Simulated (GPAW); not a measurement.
Entries from a set of simulations; values are calculated unless marked as measured.

Geometry or basis: what sets the conductance of BN in line between two Rh chains. The cell holds 18 atoms: 16 Rh, 1 B and 1 N. Cell: a = 9.000 Å, b = 9.000 Å, c = 39.425 Å, α = 90.0°, β = 90.0°, γ = 90.0°. Regions: left lead, 8 atoms (8 Rh); channel, 2 atoms (1 B and 1 N); right lead, 8 atoms (8 Rh). Vacuum lies along a and b. The structure is stacked along c, and the current runs across the ab planes. The calculation used GPAW LCAO, PAW setups; Landauer transmission from Green's functions with principal layers (ASE), zero bias (and 2 further levels or steps) in GPAW 26.7.0, with DZP basis, PBE, grid spacing 0.18 Å, smearing width 0.1 eV, energies (-2, 2, 0.025) eV, broadening 0.0001 eV, 1×1×2 SCF mesh, 10 k-points along the leads, period 11.5 Å, temperature 300 K, bias (0.1, 0.2, 0.5, 1, 1.5, 2) V in one of its runs. The conductance is 1.71 G₀. The transmission at the Fermi level, mean of the spins is 1.71. It took 7 runs, 71 min in all on 1 thread of Arm Neoverse V1, shared host (the runs of this entry). In the dzp basis the junction conducts 1.71 G₀ at 300 K, with T = 1.71 a spin at the Fermi level; the sz basis reaches that conductance within 10 %. Relaxation moved atoms by up to 0.11 Å and took the conductance from 1.90 to 1.71 G₀, as a ratio a larger change than the step from dzp to the minimal basis. The leads kept an estimated spacing and the cell its length, so the junction may be under some tension or compression. The geometry comes from the orbital basis, which tends to overbind, and kept the symmetry of the start, so a structure of lower symmetry may lie lower. The run had no spin polarisation, so a magnetic state, which chains and small molecules with open shells often have, wasn't tested. The currents use the zero-bias T(E) throughout, which holds only while the bias is small against the distance to the nearest feature.

Ballistic transport through a W chain with a C atom on top of one atom, from relaxation to T(E). The cell holds 18 atoms: 17 W and 1 C. Its edges and angles: a = 9.000 Å, b = 9.000 Å, c = 38.250 Å, α = 90.0°, β = 90.0°, γ = 90.0°. Regions: left lead, 8 atoms (8 W); channel, 2 atoms (1 W and 1 C); right lead, 8 atoms (8 W). Vacuum lies along a and b. The structure is stacked along c, and the current runs across the ab planes. The calculation used GPAW LCAO, PAW setups; Landauer transmission from Green's functions with principal layers (ASE), zero bias (and 2 further levels or steps) in GPAW 26.7.0, with DZP basis, PBE, grid spacing 0.2 Å, smearing width 0.1 eV, energies (-2, 2, 0.025) eV, broadening 0.0001 eV, 1×1×2 SCF mesh, 10 k-points along the leads, period 11.25 Å, temperature 300 K, bias (0.1, 0.2, 0.5, 1, 1.5, 2) V in one of its runs. The conductance is 2.15 G₀ and the transmission at the Fermi level, mean of the spins is 2.14. It took 7 runs, 65 min in all on 1 thread of Arm Neoverse V1, shared host (the runs of this entry). In the dzp basis the junction conducts 2.15 G₀ at 300 K, with T = 2.14 a spin at the Fermi level; the sz basis reaches that conductance within 10 %. Relaxation moved atoms by up to 0.82 Å and took the conductance from 3.80 to 2.15 G₀, as a ratio a larger change than the step from dzp to the minimal basis. The leads kept an estimated spacing and the cell its length, so the junction may be under some tension or compression. The geometry comes from the orbital basis, which tends to overbind, and kept the symmetry of the start, so a structure of lower symmetry may lie lower. The run had no spin polarisation, so a magnetic state, which chains and small molecules with open shells often have, wasn't tested. Spin-orbit coupling is left out, which matters for the heavy atoms here. The currents use the zero-bias T(E) throughout, which holds only while the bias is small against the distance to the nearest feature.

[Hosts, paths, dates, database ids (printed as entryN), source tags and the programs' standing remarks are cut or masked in the printed files.]
